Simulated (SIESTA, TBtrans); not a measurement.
# Transport through 5 atomic layers of InAs(001), As-terminated, between W(100) leads (relaxed at zero bias, lead layers held), part 3 of 3

Which level of theory is enough for the transmission of 5 atomic layers of InAs(001), As-terminated, between W(100) leads (relaxed at zero bias, lead layers held)? The current runs along the third cell vector; the first and last atoms are layers of the leads.

SIESTA 5.4.2 and TBtrans 5.4.2; PBE, numerical atomic orbitals (DZP), PseudoDojo norm-conserving files converted to PSML; other levels are named step by step (the session's first sound run).

So far, conductance (G₀): step 5 (transmission at zero bias, case PBE, DZP, periodic) 0.154. Also open channels of the lead: step 5 2.57.

**6. Self-consistent junction, 0 V, case basis SZP**

This step: PBE, numerical atomic orbitals (SZP), PseudoDojo norm-conserving files converted to PSML; periodic run of the junction (SIESTA 5.4.2).

Changed here: basis SZP. A smaller basis is cheaper as a rule and a larger one more complete; the conductance shows what that is worth. The electrode was run again at this level first.

Contents of DEV.fdf:

```
SystemLabel DEV
NumberOfAtoms 31
NumberOfSpecies 3
%block ChemicalSpeciesLabel
  1 74 W
  2 33 As
  3 49 In
%endblock ChemicalSpeciesLabel
LatticeConstant 1.0 Ang
%block LatticeVectors
  4.497199 0.000000 0.000000
  0.000000 4.497199 0.000000
  0.000000 0.000000 28.747923
%endblock LatticeVectors
AtomicCoordinatesFormat Ang
%block AtomicCoordinatesAndAtomicSpecies
  0.000000 0.000000 0.795000 1
  2.248600 2.248600 0.795000 1
  2.248600 0.000000 2.385000 1
  0.000000 2.248600 2.385000 1
  0.000000 0.000000 3.975000 1
  2.248600 2.248600 3.975000 1
  2.248600 0.000000 5.565000 1
  0.000000 2.248600 5.565000 1
  0.000001 0.000000 7.132909 1
  2.248600 2.248600 7.208342 1
  2.248600 0.000000 8.710192 1
  0.000000 2.248600 8.668514 1
  0.000000 0.000000 10.081026 2
  2.248600 0.000000 11.999463 3
  2.248600 2.248600 13.581428 2
  0.000000 2.248600 15.159373 3
  -0.000000 0.000000 17.072095 2
  2.248600 0.000000 18.490265 1
  0.000000 2.248600 18.448247 1
  0.000000 0.000000 20.028039 1
  2.248600 2.248600 19.949919 1
  2.248600 0.000000 21.604835 1
  0.000000 2.248600 21.610776 1
  0.000000 0.000000 23.182923 1
  2.248600 2.248600 23.182923 1
  2.248600 0.000000 24.772923 1
  0.000000 2.248600 24.772923 1
  0.000000 0.000000 26.362923 1
  2.248600 2.248600 26.362923 1
  2.248600 0.000000 27.952923 1
  0.000000 2.248600 27.952923 1
%endblock AtomicCoordinatesAndAtomicSpecies
XC.Functional GGA
XC.Authors PBE
PAO.BasisSize SZP
PAO.EnergyShift 0.01 Ry
PAO.SplitNorm 0.15
Mesh.Cutoff 300 Ry
ElectronicTemperature 300 K
Spin non-polarized
MaxSCFIterations 200
SCF.MustConverge true
SCF.DM.Tolerance 0.0001
SCF.H.Tolerance 0.001 eV
SCF.Mixer.Method Pulay
SCF.Mixer.Weight 0.05
SCF.Mixer.History 10
WriteMullikenPop 1
%block kgrid.MonkhorstPack
  6 0 0 0.0
  0 6 0 0.0
  0 0 2 0.0
%endblock kgrid.MonkhorstPack
%block TS.Elecs
  Left
  Right
%endblock TS.Elecs
%block TS.Elec.Left
  HS ELEC.TSHS
  DM-init bulk
  chemical-potential Left
  semi-inf-direction -A3
  electrode-position 1
  bulk true
  Eta 0.0001 eV
  Out-of-core true
  tbt.Out-of-core false
%endblock TS.Elec.Left
%block TS.Elec.Right
  HS ELEC.TSHS
  DM-init bulk
  chemical-potential Right
  semi-inf-direction +A3
  electrode-position end -1
  bulk true
  Eta 0.0001 eV
  Out-of-core true
  tbt.Out-of-core false
%endblock TS.Elec.Right
%block TS.ChemPots
  Left
  Right
%endblock TS.ChemPots
%block TS.ChemPot.Left
  mu V/2
  contour.eq
    begin
      C-Left
      T-Left
    end
%endblock TS.ChemPot.Left
%block TS.Contour.C-Left
  part circle
  from -100.0 eV + V/2 to -10 kT + V/2
  points 40
  method g-legendre
%endblock TS.Contour.C-Left
%block TS.Contour.T-Left
  part tail
  from prev to inf
  points 10
  method g-fermi
%endblock TS.Contour.T-Left
%block TS.ChemPot.Right
  mu -V/2
  contour.eq
    begin
      C-Right
      T-Right
    end
%endblock TS.ChemPot.Right
%block TS.Contour.C-Right
  part circle
  from -100.0 eV - V/2 to -10 kT - V/2
  points 40
  method g-legendre
%endblock TS.Contour.C-Right
%block TS.Contour.T-Right
  part tail
  from prev to inf
  points 10
  method g-fermi
%endblock TS.Contour.T-Right
TS.Elecs.Neglect.Principal true
TS.Contours.Eq.Pole 2.5 eV
%block TS.Contours.nEq
  neq
%endblock TS.Contours.nEq
%block TS.Contour.nEq.neq
  part line
  from -|V|/2 - 5 kT to |V|/2 + 5 kT
  delta 0.02 eV
  method mid-rule
%endblock TS.Contour.nEq.neq
Diag.ParallelOverK true
SaveElectrostaticPotential true
DM.UseSaveDM true
SolutionMethod diagon
TS.HS.Save true
```

Command:

```console
OMP_NUM_THREADS=1 mpirun -n 4 siesta DEV.fdf > szp.scf0.out
```

What it wrote:

```text
[...]
initatomlists: Number of atoms, orbitals, and projectors:     31   408   922
siesta: k-grid: Number of k-points = 46
Attempting to read DM from file... Failed...
InitMesh: MESH = 48 x 48 x 300 = 691200
[...]
iscf     Eharris(eV)        E_KS(eV)     FreeEng(eV)     dDmax    Ef(eV) dHmax(eV)
[...]
scf:   22   -65904.495084   -65904.495082   -65904.518786  0.000091 -3.142078  0.005090
   scf:   23   -65904.495099   -65904.495091   -65904.518790  0.000151 -3.141841  0.002593
   scf:   24   -65904.495089   -65904.495090   -65904.518790  0.000041 -3.141896  0.002496
   scf:   25   -65904.495094   -65904.495092   -65904.518790  0.000047 -3.141837  0.000956
[...]
SCF Convergence by DM+H criterion
max |DM_out - DM_in|         :     0.0000468554
max |H_out - H_in|      (eV) :     0.0009560232
SCF cycle converged after 25 iterations
siesta:         Total =  -65904.495092
siesta:         Fermi =      -3.141837
Job completed
```

The job ended after 99 s (4 MPI ranks of Arm Neoverse V2, shared host; peak memory 1.2 GiB).

This step gave:

```
free energy  : -65904.5188 eV
Fermi energy : -3.142 eV
orbitals     : 408
lead step    : 0.05452 eV
```

Counted from each run's Fermi level, the end layer's on-site energies lie 0.055 eV from those of the bulk electrode, a step that scatters a little. The largest force on an atom between the electrode layers is 0.44 eV/Å.

**7. T(E) at 0 V, case basis SZP**

This step: PBE, numerical atomic orbitals (SZP), PseudoDojo norm-conserving files converted to PSML; Hamiltonian of the periodic cell between leads' self-energies (TBtrans 5.4.2).

Contents of TBT.fdf:

```
TS.Voltage 0 eV
TBT.HS DEV.TSHS
%block TBT.k
  12 0 0 0.0
  0 12 0 0.0
  0 0 1 0.0
%endblock TBT.k
%block TBT.Contour.line
  from -1.02 eV to 1.02 eV
  delta 0.04 eV
  method mid-rule
%endblock TBT.Contour.line
TBT.T.Bulk true
TBT.DOS.Gf true
TBT.T.Eig 0
TBT.Elecs.Eta 0.0001 eV
%include DEV.fdf
```

Command:

```console
OMP_NUM_THREADS=1 mpirun -n 4 tbtrans TBT.fdf > szp.tbt0.out
```

What it wrote:

```text
[set-up: chosen lines alone; mixer, timer, moment and ruler lines and repeats of a warning are left out throughout]
                           *  WELCOME TO TBtrans  *
reinit: Reading from file TBT.fdf
reinit: System Label: DEV
tbt: Number of transport k-points = 74
tbt: Electronic temperature (reference)             =  300.0000 K
tbt: No applied bias
tbt:           >> Electrodes <<
tbt: >> Left
tbt:   Chemical shift                               =    0.000000 eV
tbt:   Electronic temperature                       =  300.000000 K
[...]
tbt:   Electronic temperature                       =  300.000000 K
tbt:   Electrode self-energy imaginary Eta          =  0.1000E-03 eV
ts:              >> TBtrans contour <<
 Left principal cell is perfect!
 Right principal cell is perfect!
Region (15): [A]-device
  [ 9 -- 23 ]
  [ 1 -- 8 ]
  [ 9 -- 14 ]
  [ 24 -- 31 ]
  [ 16 -- 23 ]
Region (3): [TRI] device region
tbt: [memory] sum of electrode and sparse: 10.434 MB
tbt: Estimated file size of DEV.TBT.nc: 5.925 MB
[...]
Currents (ensure entire Fermi function window):
Left -> Right, V [V] / I [A]:  0.00000     V /  0.00000     A
Left -> Right, V [V] / P [W]:  0.00000     V /  0.00000     W
```

It took 1.8 min on 4 MPI ranks; peak memory 0.22 GiB.

This step gave:

```
transmission at the Fermi level : 0.1320
open channels of the lead       : 2.595
conductance                     : 0.1502 G₀
conductance per area            : 5.76e13 S/m²
```

One spin. Table of transmission by energy, zero at the Fermi level:

| energy (eV) | transmission |
| --- | --- |
| -1.000 | 0.129 |
| -0.920 | 0.123 |
| -0.880 | 0.161 |
| -0.800 | 0.147 |
| -0.720 | 0.219 |
| -0.640 | 0.128 |
| -0.600 | 0.0930 |
| -0.520 | 0.125 |
| -0.480 | 0.181 |
| -0.440 | 0.0995 |
| -0.360 | 0.0502 |
| -0.320 | 0.0890 |
| -0.240 | 0.117 |
| -0.160 | 0.172 |
| -0.120 | 0.129 |
| -0.040 | 0.123 |
| 0.000 | 0.132 |
| 0.040 | 0.197 |
| 0.120 | 0.181 |
| 0.160 | 0.180 |
| 0.240 | 0.134 |
| 0.320 | 0.178 |
| 0.360 | 0.208 |
| 0.440 | 0.155 |
| 0.520 | 0.110 |
| 0.600 | 0.181 |
| 0.640 | 0.226 |
| 0.720 | 0.350 |
| 0.800 | 0.375 |
| 0.880 | 0.494 |
| 0.920 | 0.530 |
| 1.000 | 0.564 |

The conductance is 0.150 G0, 2.7 % under that of the case PBE, DZP, periodic. That is a thermal mean; T at the Fermi level itself gives 0.132 G0, and T(E) is not smooth near it. Per area that is a resistance of 0.0174 Ω µm², or 16.3 fΩ m² once the contact resistance of the lead's 2.459 channels (thermal mean) is taken off.

**8. The ladder of levels**

This step: transmission of one junction over levels of basis, functional and code, with cost (SIESTA post-processed).

The levels are set side by side. They share one geometry, unless a row names other leads, so they differ by the settings that each row names.

Times from shared hosts. Ladder, by row:

| level | program | T at E_F, sum over listed spins | conductance (G0) | r.m.s. of T(E) from the first row | core-minutes, all zero-bias steps |
| --- | --- | --- | --- | --- | --- |
| PBE, DZP, periodic | TBtrans | 0.1492 | 0.1544 | 0 | 38.3 |
| basis SZP | TBtrans | 0.132 | 0.1502 | 0.03157 | 14.41 |

1e-10 stands for smaller values and for energies where a level's lead has no channel. The transmission by energy, zero at the Fermi level:

| energy (eV) | PBE, DZP, periodic | basis SZP |
| --- | --- | --- |
| -1.000 | 0.124 | 0.129 |
| -0.920 | 0.124 | 0.123 |
| -0.880 | 0.139 | 0.161 |
| -0.800 | 0.164 | 0.147 |
| -0.720 | 0.233 | 0.219 |
| -0.640 | 0.125 | 0.128 |
| -0.600 | 0.104 | 0.0930 |
| -0.520 | 0.0917 | 0.125 |
| -0.480 | 0.231 | 0.181 |
| -0.440 | 0.104 | 0.0995 |
| -0.360 | 0.0563 | 0.0502 |
| -0.320 | 0.0916 | 0.0890 |
| -0.240 | 0.117 | 0.117 |
| -0.200 | 0.189 | 0.145 |
| -0.160 | 0.174 | 0.172 |
| -0.120 | 0.152 | 0.129 |
| -0.040 | 0.127 | 0.123 |
| 0.000 | 0.149 | 0.132 |
| 0.040 | 0.179 | 0.197 |
| 0.120 | 0.191 | 0.181 |
| 0.160 | 0.212 | 0.180 |
| 0.240 | 0.184 | 0.134 |
| 0.320 | 0.229 | 0.178 |
| 0.360 | 0.232 | 0.208 |
| 0.440 | 0.196 | 0.155 |
| 0.520 | 0.156 | 0.110 |
| 0.600 | 0.213 | 0.181 |
| 0.640 | 0.278 | 0.226 |
| 0.720 | 0.336 | 0.350 |
| 0.800 | 0.430 | 0.375 |
| 0.880 | 0.568 | 0.494 |
| 0.920 | 0.563 | 0.530 |
| 1.000 | 0.603 | 0.564 |

**9. Summary of results**

* conductance, PBE, DZP, periodic: 0.154 G₀
* conductance, basis SZP: 0.150 G₀
* largest force component left on a free atom in the relaxation shown, at its settings: 0.0587 eV/Å

**Reading.** The conductance is 0.154 G0 by PBE, DZP, periodic and spans 0.150 (basis SZP) to 0.154 G0 (PBE, DZP, periodic) over the 2 levels of the ladder counted here; side tests aren't counted. So the choice hardly matters here. In the case PBE, DZP, periodic the junction passes 6.2 % of what the lead's channels allow. Among rungs that give a conductance the cost spans 14 to 38 core-minutes on shared hosts, where costs within about 30 % count as alike and the number of cycles enters too; among the ladder's rungs the cheapest within 10 % of the conductance by PBE, DZP, periodic is basis SZP, a match at the Fermi level that need not hold over the whole curve. In the case basis SZP T(E) doesn't run one way near the Fermi level; it lies from 0.12 to 0.20 within 0.08 eV. The transverse mesh and the energy step were not refined, so the conductance is not shown to be converged. The join to the bulk electrodes is poor in 1 of the transmission runs shown, as the density of states beside them shows, so differences of a few per cent between cases aren't significant. The barrier is strained to the lead's lattice, with one termination and registry; semilocal functionals give it too small a gap. Spin-orbit coupling is left out. Of the session's 8 records, 1 is not shown: repeated electrode runs and relaxations, cycles of the same form as earlier ones, some side tests of settings, or summaries that rest on unsound runs.

[Logs are printed without paths, hosts, clocks, repeated set-up lines and the standing remarks that a program may print on its own settings, such as how far it seeks lower states.]

[Hosts, paths, dates, database ids (printed as entryN), source tags and the programs' standing remarks are cut or masked in the printed files.]

[The hand estimate by Mott's formula is printed only where it lies within 25 % of the full integral.]
